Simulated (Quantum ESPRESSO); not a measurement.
# 1T-MnSe2, 1 layer: parallel layout and speed, part 2 of 4

Which layout of ranks, pools and threads suits 1T-MnSe2, 1 layer? The physics should not care; the clock does.

Quantum ESPRESSO 7.5; plane-wave DFT, PBE, GBRV ultrasoft pseudopotentials.

So far. Step 2 (Ground state: 4 ranks, 4 pools, 1 thread a rank): Inside the slab this potential holds the local part of the pseudopotentials, which can be repulsive at the nuclei; only its value in the vacuum has a meaning of its own.

## (3) SCF with pw.x: 4 ranks, 2 pools, 1 thread a rank

File c1.in:

```
&control
  prefix = 'c1'
  outdir = './out'
  pseudo_dir = './pseudo'
  calculation = 'scf'
  tprnfor = .true.
/
&system
  ibrav = 0
  nat = 3
  ntyp = 2
  ecutwfc = 40
  ecutrho = 200
  occupations = 'smearing'
  smearing = 'fd'
  degauss = 0.004
  assume_isolated = 'esm'
  esm_bc = 'bc1'
  nspin = 2
  starting_magnetization(2) = 0.67
/
&electrons
  conv_thr = 1e-07
  mixing_beta = 0.4
  electron_maxstep = 120
  mixing_mode = 'local-TF'
/
ATOMIC_SPECIES
  Se  78.9710  se_pbe_v1.uspp.F.UPF
  Mn  54.9380  mn_pbe_v1.5.uspp.F.UPF
CELL_PARAMETERS angstrom
  3.49000000000000 0.00000000000000 0.00000000000000
  -1.74500000000000 3.02242865920769 0.00000000000000
  0.00000000000000 0.00000000000000 19.86063466151598
ATOMIC_POSITIONS crystal
  Se  0.666666666667 0.333333333333 -0.072017705131
  Mn  0.000000000000 0.000000000000 0.000000000000
  Se  0.333333333333 0.666666666667 0.072017705131
K_POINTS automatic
  12 12 1 0 0 0
```

Command:

```
$ OMP_NUM_THREADS=1 mpirun -n 4 pw.x -nk 2 -in c1.in > c1.out
```

What it wrote:

```text
[banner, memory and clock lines left out]
Program PWSCF v.7.5 starts
[...]
Message from routine setup:
[...]
number of electrons       =        27.00
     number of Kohn-Sham states=           18
     kinetic-energy cutoff     =      40.0000  Ry
     charge density cutoff     =     200.0000  Ry
[...]
number of k points=    19  Fermi-Dirac smearing, width (Ry)=  0.0040
[...]
Dense  grid:    67543 G-vectors     FFT dimensions: (  30,  30, 180)
[...]
negative rho (up, down):  5.500E-04 1.255E-04
     Starting wfcs are   21 randomized atomic wfcs
[...]
negative rho (up, down):  8.912E-04 2.749E-04
[...]
estimated scf accuracy    <       1.65756341 Ry
     total magnetization       =     3.06 Bohr mag/cell
     absolute magnetization    =     4.95 Bohr mag/cell
[...]
negative rho (up, down):  1.112E-03 9.302E-04
[...]
estimated scf accuracy    <       0.43448324 Ry
     total magnetization       =     3.09 Bohr mag/cell
     absolute magnetization    =     4.95 Bohr mag/cell
[...]
negative rho (up, down):  1.013E-03 8.849E-04
[...]
estimated scf accuracy    <       0.06953962 Ry
     total magnetization       =     3.02 Bohr mag/cell
     absolute magnetization    =     4.30 Bohr mag/cell
[...]
negative rho (up, down):  9.131E-04 7.719E-04
[...]
estimated scf accuracy    <       0.06844026 Ry
     total magnetization       =     3.01 Bohr mag/cell
     absolute magnetization    =     4.12 Bohr mag/cell
[...]
negative rho (up, down):  1.877E-05 3.723E-07
[...]
estimated scf accuracy    <       0.06293363 Ry
     total magnetization       =     3.00 Bohr mag/cell
     absolute magnetization    =     4.09 Bohr mag/cell
[...]
negative rho (up, down):  6.406E-04 4.828E-04
[...]
estimated scf accuracy    <       0.17869451 Ry
     total magnetization       =     2.99 Bohr mag/cell
     absolute magnetization    =     3.54 Bohr mag/cell
[...]
negative rho (up, down):  5.462E-04 4.398E-04
[...]
estimated scf accuracy    <       0.05553247 Ry
     total magnetization       =     2.74 Bohr mag/cell
     absolute magnetization    =     3.59 Bohr mag/cell
[...]
negative rho (up, down):  4.006E-04 1.953E-04
[...]
estimated scf accuracy    <       0.04467900 Ry
     total magnetization       =     2.75 Bohr mag/cell
     absolute magnetization    =     3.57 Bohr mag/cell
[...]
negative rho (up, down):  3.483E-04 3.556E-05
[...]
estimated scf accuracy    <       0.01541970 Ry
     total magnetization       =     2.80 Bohr mag/cell
     absolute magnetization    =     3.52 Bohr mag/cell
[...]
negative rho (up, down):  6.086E-04 9.063E-05
[...]
estimated scf accuracy    <       0.00192927 Ry
     total magnetization       =     2.84 Bohr mag/cell
     absolute magnetization    =     3.41 Bohr mag/cell
[...]
negative rho (up, down):  5.707E-04 7.212E-05
[...]
estimated scf accuracy    <       0.00754522 Ry
     total magnetization       =     2.82 Bohr mag/cell
     absolute magnetization    =     3.34 Bohr mag/cell
[...]
negative rho (up, down):  6.514E-04 8.950E-05
[...]
estimated scf accuracy    <       0.00282297 Ry
     total magnetization       =     2.84 Bohr mag/cell
     absolute magnetization    =     3.32 Bohr mag/cell
[...]
negative rho (up, down):  1.364E-03 4.940E-04
[...]
estimated scf accuracy    <       0.00269412 Ry
     total magnetization       =     2.83 Bohr mag/cell
     absolute magnetization    =     3.31 Bohr mag/cell
[...]
negative rho (up, down):  1.543E-03 6.255E-04
[...]
estimated scf accuracy    <       0.00136375 Ry
     total magnetization       =     2.84 Bohr mag/cell
     absolute magnetization    =     3.32 Bohr mag/cell
[...]
negative rho (up, down):  1.374E-03 4.685E-04
[...]
estimated scf accuracy    <       0.00042459 Ry
     total magnetization       =     2.84 Bohr mag/cell
     absolute magnetization    =     3.29 Bohr mag/cell
[...]
negative rho (up, down):  1.285E-03 3.791E-04
[...]
estimated scf accuracy    <       0.00034397 Ry
     total magnetization       =     2.85 Bohr mag/cell
     absolute magnetization    =     3.30 Bohr mag/cell
[...]
negative rho (up, down):  1.852E-03 7.730E-04
[...]
estimated scf accuracy    <       0.00018123 Ry
     total magnetization       =     2.85 Bohr mag/cell
     absolute magnetization    =     3.32 Bohr mag/cell
[...]
negative rho (up, down):  1.938E-03 8.462E-04
[...]
estimated scf accuracy    <       0.00007332 Ry
     total magnetization       =     2.85 Bohr mag/cell
     absolute magnetization    =     3.33 Bohr mag/cell
[...]
negative rho (up, down):  2.038E-03 9.354E-04
[...]
estimated scf accuracy    <       0.00004415 Ry
     total magnetization       =     2.85 Bohr mag/cell
     absolute magnetization    =     3.32 Bohr mag/cell
[...]
negative rho (up, down):  2.073E-03 9.654E-04
[...]
estimated scf accuracy    <       0.00001201 Ry
     total magnetization       =     2.85 Bohr mag/cell
     absolute magnetization    =     3.33 Bohr mag/cell
[...]
negative rho (up, down):  2.083E-03 9.746E-04
[...]
estimated scf accuracy    <       0.00000129 Ry
     total magnetization       =     2.85 Bohr mag/cell
     absolute magnetization    =     3.33 Bohr mag/cell
[...]
negative rho (up, down):  2.085E-03 9.767E-04
[...]
estimated scf accuracy    <       0.00000016 Ry
     total magnetization       =     2.85 Bohr mag/cell
     absolute magnetization    =     3.33 Bohr mag/cell
[...]
negative rho (up, down):  2.094E-03 9.884E-04
[...]
estimated scf accuracy    <       0.00000013 Ry
     total magnetization       =     2.85 Bohr mag/cell
     absolute magnetization    =     3.33 Bohr mag/cell
[...]
negative rho (up, down):  2.095E-03 9.888E-04
[...]
the Fermi energy is    -5.0922 ev
!    total energy              =    -298.51863911 Ry
     estimated scf accuracy    <       0.00000001 Ry
     smearing contrib. (-TS)   =      -0.00074674 Ry
     internal energy E=F+TS    =    -298.51789238 Ry
[...]
one-electron contribution =     431.05740284 Ry
     hartree contribution      =    -219.04205850 Ry
     xc contribution           =     -85.95473452 Ry
     ewald contribution        =    -424.57850220 Ry
     total magnetization       =     2.85 Bohr mag/cell
     absolute magnetization    =     3.33 Bohr mag/cell
     convergence has been achieved in  24 iterations
     negative rho (up, down):  2.095E-03 9.888E-04
[...]
Total force =     0.000684     Total SCF correction =     0.000205
[...]
```

Wall time 59 s (4 MPI ranks of Arm Neoverse V2, shared host); peak memory 0.46 GiB; 3.9 min of CPU time.

Read from the output:

- Fermi energy: -5.092 eV
- site moments: -0.0753, 2.869, -0.0753 μB
- vacuum line at the lower end of the cell, over the Fermi level: 5.092 eV

The program's own clock; routines nest. Time by routine:

```
     routine  wall time (s)  calls
       PWSCF          58.66      1
   electrons          57.27      1
     c_bands          41.28     24
     cegterg          36.23    456
       h_psi           29.3   2797
        fftw          28.04  56388
    vloc_psi          25.79   2797
    sum_band           9.09     24
     mix_rho           3.24     24
        newd            2.5     25
      calbec           2.28   3329
        ffts            1.9   2927
  add_vuspsi           1.73   2797
h_psi:calbec           1.69   2797
```

Counted from each run's own zero (the Fermi level), the vacuum level differs from the first run's by -0 meV.

## (4) Self-consistent run: 4 ranks, 1 pool, 1 thread a rank

c2.in, as its differences from the input of step 3:

```diff
@@ -1,3 +1,3 @@
 &control
-  prefix = 'c1'
+  prefix = 'c2'
   outdir = './out'
```

Command:

```
$ OMP_NUM_THREADS=1 mpirun -n 4 pw.x -nk 1 -in c2.in > c2.out
```

What it wrote:

```text
[banner, memory and clock lines left out]
Program PWSCF v.7.5 starts
[...]
Message from routine setup:
[...]
number of electrons       =        27.00
     number of Kohn-Sham states=           18
     kinetic-energy cutoff     =      40.0000  Ry
     charge density cutoff     =     200.0000  Ry
[...]
number of k points=    19  Fermi-Dirac smearing, width (Ry)=  0.0040
[...]
Dense  grid:    67543 G-vectors     FFT dimensions: (  30,  30, 180)
[...]
negative rho (up, down):  5.500E-04 1.255E-04
     Starting wfcs are   21 randomized atomic wfcs
[...]
negative rho (up, down):  9.145E-04 2.905E-04
[...]
estimated scf accuracy    <       1.65759975 Ry
     total magnetization       =     3.06 Bohr mag/cell
     absolute magnetization    =     4.95 Bohr mag/cell
[...]
negative rho (up, down):  1.116E-03 8.924E-04
[...]
estimated scf accuracy    <       0.43459498 Ry
     total magnetization       =     3.09 Bohr mag/cell
     absolute magnetization    =     4.95 Bohr mag/cell
[...]
negative rho (up, down):  1.030E-03 8.792E-04
[...]
estimated scf accuracy    <       0.06922137 Ry
     total magnetization       =     3.02 Bohr mag/cell
     absolute magnetization    =     4.30 Bohr mag/cell
[...]
negative rho (up, down):  9.842E-04 8.331E-04
[...]
estimated scf accuracy    <       0.06760167 Ry
     total magnetization       =     3.00 Bohr mag/cell
     absolute magnetization    =     4.12 Bohr mag/cell
[...]
negative rho (up, down):  2.004E-04 4.076E-05
[...]
estimated scf accuracy    <       0.06325518 Ry
     total magnetization       =     2.99 Bohr mag/cell
     absolute magnetization    =     4.08 Bohr mag/cell
[...]
negative rho (up, down):  8.273E-04 5.766E-04
[...]
estimated scf accuracy    <       0.21270108 Ry
     total magnetization       =     3.00 Bohr mag/cell
     absolute magnetization    =     3.58 Bohr mag/cell
[...]
negative rho (up, down):  6.993E-04 5.305E-04
[...]
estimated scf accuracy    <       0.06071730 Ry
     total magnetization       =     2.74 Bohr mag/cell
     absolute magnetization    =     3.61 Bohr mag/cell
[...]
negative rho (up, down):  4.695E-04 2.114E-04
[...]
estimated scf accuracy    <       0.05042924 Ry
     total magnetization       =     2.74 Bohr mag/cell
     absolute magnetization    =     3.58 Bohr mag/cell
[...]
negative rho (up, down):  3.774E-04 4.656E-05
[...]
estimated scf accuracy    <       0.01284776 Ry
     total magnetization       =     2.80 Bohr mag/cell
     absolute magnetization    =     3.53 Bohr mag/cell
[...]
negative rho (up, down):  6.033E-04 7.819E-05
[...]
estimated scf accuracy    <       0.00075930 Ry
     total magnetization       =     2.84 Bohr mag/cell
     absolute magnetization    =     3.41 Bohr mag/cell
[...]
negative rho (up, down):  5.940E-04 6.987E-05
[...]
estimated scf accuracy    <       0.00622030 Ry
     total magnetization       =     2.82 Bohr mag/cell
     absolute magnetization    =     3.33 Bohr mag/cell
[...]
negative rho (up, down):  1.124E-03 3.377E-04
[...]
estimated scf accuracy    <       0.00190212 Ry
     total magnetization       =     2.84 Bohr mag/cell
     absolute magnetization    =     3.31 Bohr mag/cell
[...]
negative rho (up, down):  1.319E-03 4.635E-04
[...]
estimated scf accuracy    <       0.00087165 Ry
     total magnetization       =     2.83 Bohr mag/cell
     absolute magnetization    =     3.30 Bohr mag/cell
[...]
negative rho (up, down):  1.479E-03 5.474E-04
[...]
estimated scf accuracy    <       0.00022070 Ry
     total magnetization       =     2.84 Bohr mag/cell
     absolute magnetization    =     3.30 Bohr mag/cell
[...]
negative rho (up, down):  1.584E-03 5.736E-04
[...]
estimated scf accuracy    <       0.00013146 Ry
     total magnetization       =     2.85 Bohr mag/cell
     absolute magnetization    =     3.31 Bohr mag/cell
[...]
negative rho (up, down):  1.934E-03 8.362E-04
[...]
estimated scf accuracy    <       0.00006203 Ry
     total magnetization       =     2.85 Bohr mag/cell
     absolute magnetization    =     3.32 Bohr mag/cell
[...]
negative rho (up, down):  1.963E-03 8.652E-04
[...]
estimated scf accuracy    <       0.00000938 Ry
     total magnetization       =     2.85 Bohr mag/cell
     absolute magnetization    =     3.33 Bohr mag/cell
[...]
negative rho (up, down):  2.040E-03 9.342E-04
[...]
estimated scf accuracy    <       0.00001482 Ry
     total magnetization       =     2.85 Bohr mag/cell
     absolute magnetization    =     3.33 Bohr mag/cell
[...]
negative rho (up, down):  2.083E-03 9.791E-04
[...]
estimated scf accuracy    <       0.00000099 Ry
     total magnetization       =     2.85 Bohr mag/cell
     absolute magnetization    =     3.33 Bohr mag/cell
[...]
negative rho (up, down):  2.084E-03 9.794E-04
[...]
estimated scf accuracy    <       0.00000171 Ry
     total magnetization       =     2.85 Bohr mag/cell
     absolute magnetization    =     3.33 Bohr mag/cell
[...]
negative rho (up, down):  2.086E-03 9.803E-04
[...]
estimated scf accuracy    <       0.00000071 Ry
     total magnetization       =     2.85 Bohr mag/cell
     absolute magnetization    =     3.33 Bohr mag/cell
[...]
negative rho (up, down):  2.091E-03 9.850E-04
[...]
estimated scf accuracy    <       0.00000020 Ry
     total magnetization       =     2.85 Bohr mag/cell
     absolute magnetization    =     3.33 Bohr mag/cell
[...]
negative rho (up, down):  2.095E-03 9.888E-04
[...]
the Fermi energy is    -5.0933 ev
!    total energy              =    -298.51863911 Ry
     estimated scf accuracy    <       0.00000001 Ry
     smearing contrib. (-TS)   =      -0.00074636 Ry
     internal energy E=F+TS    =    -298.51789274 Ry
[...]
one-electron contribution =     431.06081134 Ry
     hartree contribution      =    -219.04556512 Ry
     xc contribution           =     -85.95463676 Ry
     ewald contribution        =    -424.57850220 Ry
     total magnetization       =     2.85 Bohr mag/cell
     absolute magnetization    =     3.33 Bohr mag/cell
     convergence has been achieved in  23 iterations
     negative rho (up, down):  2.095E-03 9.888E-04
[...]
Total force =     0.000936     Total SCF correction =     0.000212
[...]
```

Run time: 57 s. Hardware: 4 MPI ranks; peak memory 0.51 GiB; 3.8 min of CPU time.

Numbers from this step:

| Item | Value |
| --- | --- |
| Fermi energy | -5.093 eV |
| vacuum line at the lower end of the cell, over the Fermi level | 5.093 eV |
| vacuum line at the upper end of the cell, over the Fermi level | 5.093 eV |

The program's own clock; routines nest. Time by routine:

```
     routine  wall time (s)   calls
       PWSCF          56.01       1
   electrons          54.63       1
     c_bands           41.5      23
     cegterg          40.13     874
       h_psi          31.68    5846
        fftw          29.94  117078
    vloc_psi          27.88    5846
    sum_band           8.69      23
      calbec           2.45    6872
        newd           2.23      24
h_psi:calbec           1.88    5846
  add_vuspsi            1.8    5846
       s_psi           1.73    5846
     mix_rho           1.65      23
```

Counted from each run's own zero (the Fermi level), the vacuum level differs from the first run's by +1 meV.

[end of part 2 of 4]

[Logs are printed without paths, hosts, clocks, repeated set-up lines and the standing remarks that a program may print on its own settings, such as how far it seeks lower states.]

[Hosts, paths, dates, database ids (printed as entryN), source tags and the programs' standing remarks are cut or masked in the printed files.]

[Maps of the electrostatic potential energy from the unnamed code leave out the sawtooth potential of an applied field or a dipole correction, so their vacuum need not be flat; planar profiles and work functions include it.]
